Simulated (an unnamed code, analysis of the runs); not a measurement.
# Scatterers in a linear Sb chain

Which defect blocks the current most, and in which spin?

Calculated with the unnamed code; DFT PBE, plane waves, PAW; relaxation of a chain's period, in the first sound run; inputs show where later runs differ.

Report form: the programs' logs are mostly left out.

## Step 1: Starting point

The cell holds 1 atom: 1 Sb. Its edges and angles: a = 7.500 Å, b = 7.500 Å, c = 2.585 Å, α = 90.0°, β = 90.0°, γ = 90.0°. Vacuum lies along a and b. The structure's axis is c.

## Step 2: Relaxation of atoms and period

Band widths follow the bond lengths, so the chain is relaxed first. The atoms and the third cell vector are free; the box across stays fixed as vacuum. Moments are seeded so that a magnetic state can form if it lies lower. A Fermi-Dirac smearing is set since the result may be a metal. The pressure printed is a third of the stress's trace over the whole box, vacuum included; only the stress along the axis is relaxed.

Contents of input.yaml:

```yaml
crystal:
  lattice:
    - [7.5, 0.0, 0.0]
    - [0.0, 7.5, 0.0]
    - [0.0, 0.0, 2.5854]
  atoms:
    - { symbol: Sb, position: [0.5, 0.5, 0.0], spin: 0.3 }
magnetization:
  spin_polarized: true
kpoints:
  mp_grid: { grid: [1, 1, 31] }
scf:
  occupations: { method: fermi_dirac, width: 0.05 }
hamiltonian:
  xc: pbe
relax:
  cell: { fix: [a, b, alpha, beta, gamma] }
  max_steps: 60
```

Started as:

```console
dft run input.yaml --threads 4 --pin off --max-ram 8192MiB --backend cpu --events-out ev --progress --plain --runs-dir out
```

Run time: 6 s. Hardware: 4 threads of Arm Neoverse V1, shared host; peak memory 0.4 GiB; 22 s of CPU time.

The steps of the relaxation:

| step | energy less that of the first step (eV) | largest force component (eV/Å) | pressure (GPa) | volume (Å³) |
| --- | --- | --- | --- | --- |
| 1 | 0.0000 | 0.0000 | 1.40 | 145.43 |
| 2 | -0.0737 | 0.0000 | 0.27 | 152.52 |
| 3 | -0.0749 | 0.0000 | 0.20 | 153.27 |
| 4 | -0.0752 | 0.0000 | 0.14 | 153.90 |
| 5* | -0.0754 | 0.0000 | 0.13 | 153.90 |

Relaxation steps marked * repeat the geometry before them on a plane-wave basis chosen anew for their cell, so energy and pressure can jump there.

| cell as run | before | after | change |
| --- | --- | --- | --- |
| c (Å) | 2.585 | 2.736 | +5.8 % |

The relaxed structure:

```xyz
1
Lattice="7.5000 0.0000 0.0000 0.0000 7.5000 0.0000 0.0000 0.0000 2.7359" Properties=species:S:1:pos:R:3
Sb    3.7500    3.7500    0.0000
```

This step gave:

| Property | Result |
| --- | --- |
| energy at zero smearing | -6483.3062 eV |
| cell length along the wire | 2.736 Å |

The cell's length comes to 2.736 Å with no moment.

## Step 3: The wire at its relaxed period

This step: DFT PBE, plane waves, PAW; channels and complex bands of a perfect chain (unnamed code).

At the relaxed period the Bloch states of the perfect chain are found at each energy: those that move forward count the open channels, and those that decay describe how a disturbance dies away inside the wire itself. An energy step of 0.035 eV is under the 0.039 eV that the program asks for its thermal average at 300 K.

Contents of input.yaml:

```yaml
crystal:
  lattice:
    - [7.5, 0.0, 0.0]
    - [0.0, 7.5, 0.0]
    - [0.0, 0.0, 2.7359192803]
  atoms:
    - { symbol: Sb, position: [0.5, 0.5, 0.0] }
kpoints:
  mp_grid: { grid: [1, 1, 30] }
scf:
  occupations: { method: fermi_dirac, width: 0.05 }
hamiltonian:
  xc: pbe
output:
  transmission:
    e_range: [-2, 2]
    de: 0.035
    kmesh: [1, 1]
    reduced_basis: true
    leads: [[0, 0]]
```

It took 8.8 s on 4 threads; peak memory 0.47 GiB; 30 s of CPU time.

Numbers from this step:

```yaml
energy_at_zero_smearing: -6483.3213 eV
channels_at_the_energy_nearest_the_fermi_level_one_spin: 3
conductance_of_the_lead_as_this_run_defines_it: 3.000 G₀
band_gap: 0 eV
```

Table of open channels of the lead, one spin by energy, zero at the Fermi level:

| energy (eV) | open channels of the lead, one spin |
| --- | --- |
| -2.00 | 1 |
| -1.90 | 1 |
| -1.79 | 1 |
| -1.69 | 1 |
| -1.58 | 3 |
| -1.48 | 3 |
| -1.37 | 3 |
| -1.23 | 3 |
| -1.12 | 3 |
| -1.02 | 3 |
| -0.92 | 3 |
| -0.81 | 3 |
| -0.70 | 3 |
| -0.60 | 3 |
| -0.49 | 3 |
| -0.39 | 3 |
| -0.28 | 3 |
| -0.18 | 3 |
| -0.07 | 3 |
| -0.01 | 3 |
| 0.07 | 3 |
| 0.17 | 3 |
| 0.28 | 3 |
| 0.38 | 3 |
| 0.48 | 3 |
| 0.59 | 3 |
| 0.69 | 3 |
| 0.80 | 3 |
| 0.91 | 3 |
| 1.01 | 3 |
| 1.11 | 3 |
| 1.22 | 3 |
| 1.36 | 3 |
| 1.47 | 3 |
| 1.57 | 3 |
| 1.68 | 3 |
| 1.78 | 3 |
| 1.89 | 3 |
| 1.99 | 3 |

The slowest values at each energy, most degenerate partners merged, listed up to 1.5 1/Å. Table of Im kz of the slowest decaying states by energy, zero at the Fermi level:

| energy (eV) | decay 1 (Å⁻¹) | decay 2 (Å⁻¹) | decay 3 (Å⁻¹) | decay 4 (Å⁻¹) |
| --- | --- | --- | --- | --- |
| -2.0000 | 0.294 | 1.19 | 1.34 | 1.46 |
| -1.7550 | 0.166 | 1.17 | 1.31 | 1.44 |
| -1.5100 | 1.14 | 1.29 | 1.42 | 1.43 |
| -1.2650 | 1.11 | 1.26 | 1.40 | 1.40 |
| -0.9850 | 1.07 | 1.23 | 1.38 | 1.38 |
| -0.7400 | 1.04 | 1.21 | 1.35 | 1.36 |
| -0.4950 | 1.01 | 1.18 | 1.33 | 1.33 |
| -0.2500 | 0.976 | 1.15 | 1.30 | 1.31 |
| -0.0050 | 0.942 | 1.12 | 1.27 | 1.29 |
| 0.2400 | 0.906 | 1.09 | 1.25 | 1.27 |
| 0.4850 | 0.869 | 1.06 | 1.22 | 1.24 |
| 0.7650 | 0.824 | 1.03 | 1.19 | 1.21 |
| 1.0100 | 0.783 | 0.993 | 1.16 | 1.19 |
| 1.2550 | 0.740 | 0.959 | 1.13 | 1.16 |
| 1.5000 | 0.694 | 0.925 | 1.10 | 1.14 |
| 1.7450 | 0.645 | 0.888 | 1.07 | 1.11 |

By hand: the program gives 4.1323 × 10^14 S/m² over the cell's cross-section of 56.25 Å² = 5.625 × 10^-19 m², so one cell conducts 2.324 × 10^-4 S. Divided by G0 = 2e²/h = 7.748 × 10^-5 S this is 3.00 G0, a resistance of 4.30 kΩ.

At the computed energy nearest the Fermi level there are 3 channels a spin, and the thermal average gives 3.00 G₀.

## Step 4: Relaxing the junction, 14 atoms, defect HH set into the chain

This step: DFT PBE, plane waves, PAW; relaxation of a junction in a chain, ends held (unnamed code).

System of this step: linear Sb chain, HH set into the chain. The cell holds 14 atoms: 12 Sb and 2 H. Its edges and angles: a = 7.500 Å, b = 7.500 Å, c = 34.326 Å, α = 90.0°, β = 90.0°, γ = 90.0°. Regions: held atoms, 7 atoms (7 Sb); free atoms, 7 atoms (5 Sb and 2 H). Vacuum lies along a and b. The structure's axis is c.

7 atoms at the defect are free to relax, while 7 stay where the perfect chain has them, so that the ends still repeat as a lead.

Contents of input.yaml:

```yaml
crystal:
  lattice:
    - [7.5, 0.0, 0.0]
    - [0.0, 7.5, 0.0]
    - [0.0, 0.0, 34.3256313635]
  atoms:
    - { symbol: Sb, position: [0.5, 0.5, 0.0] }
    - { symbol: Sb, position: [0.5, 0.5, 0.079704849] }
    - { symbol: Sb, position: [0.5, 0.5, 0.159409699] }
    - { symbol: Sb, position: [0.5, 0.5, 0.239114548] }
    - { symbol: Sb, position: [0.5, 0.5, 0.318819398] }
    - { symbol: Sb, position: [0.5, 0.5, 0.398524247] }
    - { symbol: Sb, position: [0.5, 0.5, 0.478229097] }
    - { symbol: Sb, position: [0.5, 0.5, 0.601475753] }
    - { symbol: Sb, position: [0.5, 0.5, 0.681180602] }
    - { symbol: Sb, position: [0.5, 0.5, 0.760885452] }
    - { symbol: Sb, position: [0.5, 0.5, 0.840590301] }
    - { symbol: Sb, position: [0.5, 0.5, 0.920295151] }
    - { symbol: H, position: [0.5, 0.5, 0.525278486] }
    - { symbol: H, position: [0.5, 0.5, 0.550041323] }
kpoints:
  mp_grid: { grid: [1, 1, 2] }
scf:
  occupations: { method: fermi_dirac, width: 0.05 }
hamiltonian:
  xc: pbe
relax:
  constraints: [{ sites: [0, 1, 2, 3, 9, 10, 11] }]
  f_tol: 0.03
  max_steps: 40
```

Wall time 31 s (4 threads); peak memory 2.4 GiB; 2 min of CPU time.

The steps of the relaxation:

| step | energy less that of the first step (eV) | largest force component (eV/Å) |
| --- | --- | --- |
| 1 | 0.0000 | 5.0360 |
| 2 | -0.9088 | 1.5656 |
| 3 | -1.1624 | 1.3109 |
| 4 | -1.2355 | 0.4066 |
| 5 | -1.2503 | 0.0942 |
| 6 | -1.2513 | 0.0135 |

Forces are held to the 8 operations that the run works with; a distortion that breaks them can't arise in this run.

The atoms that moved most (Å):

| atom | dx | dy | dz | length |
| --- | --- | --- | --- | --- |
| Sb7 | 0.000 | 0.000 | -0.427 | 0.427 |
| Sb8 | 0.000 | 0.000 | 0.339 | 0.339 |
| Sb6 | 0.000 | 0.000 | -0.200 | 0.200 |
| Sb5 | 0.000 | 0.000 | -0.114 | 0.114 |
| Sb9 | 0.000 | 0.000 | 0.114 | 0.114 |
| H13 | 0.000 | 0.000 | 0.072 | 0.072 |

This step gave:

```
energy at zero smearing : -77830.1247 eV
```

The largest force component on a free atom ends at 0.013 eV/Å, under the limit of 0.03. The first H ends nearest to H at 0.77 Å.

## Step 5: Transmission between the leads, 14 atoms, defect HH set into the chain

This step: DFT PBE, plane waves, PAW; transmission of a junction in a chain (unnamed code).

The cell is now read as a scatterer between two semi-infinite leads, named by two sites one period apart. The scattering states in its self-consistent potential are matched to the leads' states at each energy. One point across is taken, as for a wire in vacuum.

Contents of input.yaml:

```yaml
crystal:
  lattice:
    - [7.5, 0.0, 0.0]
    - [0.0, 7.5, 0.0]
    - [0.0, 0.0, 34.3256313635]
  atoms:
    - { symbol: Sb, position: [0.5, 0.5, 0.0] }
    - { symbol: Sb, position: [0.5, 0.5, 0.079704849] }
    - { symbol: Sb, position: [0.5, 0.5, 0.159409699] }
    - { symbol: Sb, position: [0.5, 0.5, 0.239114548] }
    - { symbol: Sb, position: [0.5, 0.5, 0.3154850436] }
    - { symbol: Sb, position: [0.5, 0.5, 0.3926945088] }
    - { symbol: Sb, position: [0.5, 0.5, 0.4657789466] }
    - { symbol: Sb, position: [0.5, 0.5, 0.6113554158] }
    - { symbol: Sb, position: [0.5, 0.5, 0.6844873721] }
    - { symbol: Sb, position: [0.5, 0.5, 0.760885452] }
    - { symbol: Sb, position: [0.5, 0.5, 0.840590301] }
    - { symbol: Sb, position: [0.5, 0.5, 0.920295151] }
    - { symbol: H, position: [0.5, 0.5, 0.5273694671] }
    - { symbol: H, position: [0.5, 0.5, 0.549931777] }
kpoints:
  mp_grid: { grid: [1, 1, 4] }
scf:
  occupations: { method: fermi_dirac, width: 0.05 }
hamiltonian:
  xc: pbe
output:
  transmission:
    e_range: [-2, 2]
    de: 0.035
    kmesh: [1, 1]
    reduced_basis: true
    leads: [[11, 0]]
  dos: { projected: true, e_range: [-4, 3] }
  write_potential: true
  write_density: true
  volumetric_format: npy
  elf: true
```

Run time: 48 s. Hardware: 4 threads; peak memory 2.6 GiB.

Numbers from this step:

```
energy at zero smearing                                      : -77830.1571 eV
transmission at the energy nearest the Fermi level, one spin : 0.4815
step of the lead's Hamiltonian                               : 95.3 meV
conductance of the junction                                  : 0.4811 G₀
```

The transmission, one spin by energy, zero at the Fermi level:

| energy (eV) | transmission, one spin |
| --- | --- |
| -2.00 | 0.463 |
| -1.90 | 0.453 |
| -1.79 | 0.445 |
| -1.69 | 0.440 |
| -1.58 | 0.439 |
| -1.48 | 0.439 |
| -1.37 | 0.442 |
| -1.23 | 0.444 |
| -1.12 | 0.446 |
| -1.02 | 0.447 |
| -0.92 | 0.449 |
| -0.81 | 0.451 |
| -0.70 | 0.453 |
| -0.60 | 0.455 |
| -0.49 | 0.458 |
| -0.39 | 0.461 |
| -0.28 | 0.467 |
| -0.18 | 0.473 |
| -0.07 | 0.479 |
| -0.01 | 0.481 |
| 0.03 | 0.482 |
| 0.07 | 0.482 |
| 0.17 | 0.478 |
| 0.28 | 0.470 |
| 0.38 | 0.461 |
| 0.48 | 0.453 |
| 0.59 | 0.446 |
| 0.69 | 0.440 |
| 0.80 | 0.437 |
| 0.91 | 0.435 |
| 1.01 | 0.435 |
| 1.11 | 0.436 |
| 1.22 | 0.438 |
| 1.36 | 0.444 |
| 1.47 | 0.450 |
| 1.57 | 0.460 |
| 1.68 | 0.475 |
| 1.78 | 0.503 |
| 1.89 | 0.575 |
| 1.99 | 1.02 |

Open channels of the lead, one spin against energy, zero at the Fermi level:

(Unchanged from step 3.)

Projected DOS an atom over height of the atomic layer and energy from the Fermi level. Layers: Sb Sb Sb Sb Sb Sb Sb H H Sb Sb Sb Sb Sb (hydrogen named only where alone); broadened by a Gaussian of 0.15 eV, since few k-points sample the long cell.

Ten even steps from '0' (0.00 states/eV) to '9' (3.77 states/eV), each cell a mean:
```
43102320023202
22101210012101
01310220021023
11210220021022
33041140031140
22132130031231
12213030040413
11202020020302
32403020030423
34132130031252
33351230021164
54550330023146
55433630049534
11147940037421
00012210011000
00000000000000
00000000000000
00000000000000
00000000000000
00000000000000
00000000000000
11111010000011
```
Columns: height of the atomic layer (Å) from 0 to 31.6 (not evenly spaced); rows upwards: energy from the Fermi level (eV) from -3.98 to 1.47.

Valence density in the ca plane at fractional y = 0.500, with atoms of Sb and H within 0.2 Å of it. It is the smooth field of the valence electrons, not physical close to the nuclei.

Ten steps, logarithmic in the rise over the least value, from '0' (0 e/Å³) to '9' (19 e/Å³), each cell a mean:
```
00000000000000000000000000000000000000000000
00000000000000000000000000000000000000000000
00000000000000000000000000000000000000000000
00000000000000000000000000000000000000000000
00000000000000000000000000000000000000000000
00000000000000000000000000000000000000000000
11111111111111111111110000000001111111111111
21123432112343221234321001110012343212234321
32246763223676422367642122322124676322477632
32358984224899533489852234443225898433599742
32258974224798532479842123432125897423589742
22234542222455322345431111111113554222355422
11112221111222211122211000000011222111222211
00011110000111100011100000000000111000111100
00000000000000000000000000000000000000000000
00000000000000000000000000000000000000000000
00000000000000000000000000000000000000000000
00000000000000000000000000000000000000000000
00000000000000000000000000000000000000000000
00000000000000000000000000000000000000000000
```
Columns run along c (16.0 Å, from fractional 0.26 to 0.73 of the cell), rows up along a (7.5 Å). Atoms in or near the plane, at fractional coordinates: Sb at (0.32, 0.50), Sb at (0.39, 0.50), Sb at (0.47, 0.50), Sb at (0.61, 0.50), Sb at (0.68, 0.50), H at (0.53, 0.50), H at (0.55, 0.50).

Electrostatic potential energy in the ca plane at fractional y = 0.500, with atoms of Sb and H within 0.2 Å of it. With pseudopotentials it is smooth inside the atoms' cores, unlike the true potential.

Ten even steps from '0' (-29 eV) to '9' (3 eV), each cell a mean:
```
99999999999999999999999999999999999999999999
99999999999999999999999999999999999999999999
99999999999999999999999999999999999999999999
99999999999999999999999999999999999999999999
99999999999999999999999999999999999999999999
99999999999989999999999999999999999999999999
89987678998767889876789999999988767899876789
68752135786212477521257899999875213577421368
36510002662000156200016876767851000265100026
15300001551000034000004720003740000043000015
26400001551000045100005752325740000154000015
57630014774100267310037888888863001476200147
78875457887545688754578999999987545788654578
99998889999888899988889999999998888999888899
99999999999999999999999999999999999999999999
99999999999999999999999999999999999999999999
99999999999999999999999999999999999999999999
99999999999999999999999999999999999999999999
99999999999999999999999999999999999999999999
99999999999999999999999999999999999999999999
```
Columns run along c (16.0 Å, from fractional 0.26 to 0.73 of the cell; values clipped at the 3rd and 97th percentile), rows up along a (7.5 Å). Atoms in or near the plane, at fractional coordinates: Sb at (0.32, 0.50), Sb at (0.39, 0.50), Sb at (0.47, 0.50), Sb at (0.61, 0.50), Sb at (0.68, 0.50), H at (0.53, 0.50), H at (0.55, 0.50).

ELF in the ca plane at fractional y = 0.500, with atoms of Sb and H within 0.2 Å of it. It is the smooth field of the valence electrons, not physical close to the nuclei.

Ten even steps from '0' (0.00 × 1e-1) to '9' (9.99 × 1e-1), each cell a mean:
```
00000000000000000000000000000000000000000000
00000000000000000000000000000000000000000000
00001110000000000111110000000011211100000000
11123331101122222233332000000023443221222110
22245553212444433455653100000135665433344322
43456764334566554566764100000146766544566543
54455555445555555555665101310256655555555554
44443334454333455433345237873254333455433345
34431013443101244310134379997343101344210134
34320002343000144200024489998442000244100034
34320002443000244200024489998442000244200134
44432223454322355322244358985344222355322345
54554445445444555544555214541255544555544454
53466665335666555566664100100156666555566554
32356654223555444556663100000146665544455432
21234442111233322344442000000124554322233211
00012221000111111122221000000012322111111100
00000000000000000001100000000000110000000000
00000000000000000000000000000000000000000000
00000000000000000000000000000000000000000000
```
Columns run along c (16.0 Å, from fractional 0.26 to 0.73 of the cell), rows up along a (7.5 Å). Atoms in or near the plane, at fractional coordinates: Sb at (0.32, 0.50), Sb at (0.39, 0.50), Sb at (0.47, 0.50), Sb at (0.61, 0.50), Sb at (0.68, 0.50), H at (0.53, 0.50), H at (0.55, 0.50).

By hand: the program gives 6.6271 × 10^13 S/m² over the cell's cross-section of 56.25 Å² = 5.625 × 10^-19 m², so one cell conducts 3.728 × 10^-5 S. Divided by G0 = 2e²/h = 7.748 × 10^-5 S this is 0.481 G0, a resistance of 26.8 kΩ.

The conductance is 0.481 G₀, with 3 channels a spin open in the lead. The lead's Hamiltonian steps by 95.3 meV, which the program calls too much for a lead.

## Step 6: Conductance and thermopower from T(E), 14 atoms

This step: Landauer integrals over the computed T(E), interpolated linearly between its energies (analysis of the runs above).

Conductance and thermopower are moments of T(E) over the thermal window; sliding the window along E stands for a gate that leaves T(E) rigid.

Numbers from this step:

```
conductance at 300 K, interpolated from T(E) : 0.4811 G₀
thermopower at 300 K                         : -0.2426 μV/K
Lorenz number over L0                        : 0.9964
```

T(E) held rigid; rough near sharp steps of T(E). Conductance at 300 K against shift of the leads' level:

| shift of the leads' level (eV) | conductance at 300 K (G₀) |
| --- | --- |
| -1.65 | 0.440 |
| -1.55 | 0.439 |
| -1.45 | 0.440 |
| -1.40 | 0.441 |
| -1.30 | 0.443 |
| -1.20 | 0.445 |
| -1.10 | 0.446 |
| -1.05 | 0.447 |
| -0.95 | 0.448 |
| -0.85 | 0.450 |
| -0.75 | 0.452 |
| -0.65 | 0.454 |
| -0.60 | 0.455 |
| -0.50 | 0.458 |
| -0.40 | 0.461 |
| -0.30 | 0.466 |
| -0.20 | 0.472 |
| -0.15 | 0.475 |
| -0.05 | 0.480 |
| 0.05 | 0.481 |
| 0.15 | 0.478 |
| 0.20 | 0.476 |
| 0.30 | 0.468 |
| 0.40 | 0.460 |
| 0.50 | 0.452 |
| 0.60 | 0.445 |
| 0.65 | 0.443 |
| 0.75 | 0.438 |
| 0.85 | 0.436 |
| 0.95 | 0.435 |
| 1.05 | 0.435 |
| 1.10 | 0.436 |
| 1.20 | 0.438 |
| 1.30 | 0.441 |
| 1.40 | 0.446 |
| 1.45 | 0.450 |
| 1.55 | 0.458 |
| 1.65 | 0.472 |

T(E) held rigid; rough near sharp steps of T(E). The thermopower at 300 K by shift of the leads' level:

| shift of the leads' level (eV) | thermopower at 300 K (μV/K) |
| --- | --- |
| -1.6 | 0.132 |
| -1.4 | -0.372 |
| -1.2 | -0.202 |
| -1.0 | -0.244 |
| -0.8 | -0.322 |
| -0.6 | -0.389 |
| -0.4 | -0.642 |
| -0.2 | -0.939 |
| 0.0 | -0.243 |
| 0.2 | 0.998 |
| 0.4 | 1.31 |
| 0.6 | 0.954 |
| 0.8 | 0.437 |
| 1.0 | -0.0560 |
| 1.2 | -0.481 |
| 1.4 | -0.967 |
| 1.6 | -2.13 |

The two levels move by half the bias each and T(E) is held rigid. The current from the zero-bias T(E) by bias:

| bias (V) | current from the zero-bias T(E) (μA) |
| --- | --- |
| 0.000 | 0 |
| 0.100 | 3.73 |
| 0.200 | 7.44 |
| 0.300 | 11.1 |
| 0.400 | 14.8 |
| 0.500 | 18.5 |
| 0.600 | 22.1 |
| 0.700 | 25.7 |
| 0.800 | 29.3 |
| 0.900 | 32.9 |
| 1.000 | 36.4 |
| 1.100 | 39.9 |
| 1.200 | 43.4 |
| 1.300 | 46.9 |
| 1.400 | 50.3 |
| 1.500 | 53.8 |
| 1.600 | 57.2 |
| 1.700 | 60.7 |
| 1.800 | 64.1 |
| 1.900 | 67.5 |
| 2.000 | 70.9 |

By hand, Mott's formula: S = −(π²k²T/3e) d ln T/dE, and π²k²T/3e = 7.33 μV/K × eV at 300 K. The computed T is 0.479 at -0.075 eV and 0.482 at +0.065 eV, so d ln T/dE ≈ 0.0397 per eV and S ≈ -0.291 μV/K, against -0.243 from the integrals.

The thermopower is -0.243 μV/K. The Lorenz ratio is 1.00, where the Wiedemann-Franz law gives 1. Moving the level by up to 0.1 eV either way gives -0.76 to 0.44 μV/K.

[end of part 1 of 2]

[Logs are printed without paths, hosts, clocks, repeated set-up lines and the standing remarks that a program may print on its own settings, such as how far it seeks lower states.]

[Hosts, paths, dates, database ids (printed as entryN), source tags and the programs' standing remarks are cut or masked in the printed files.]
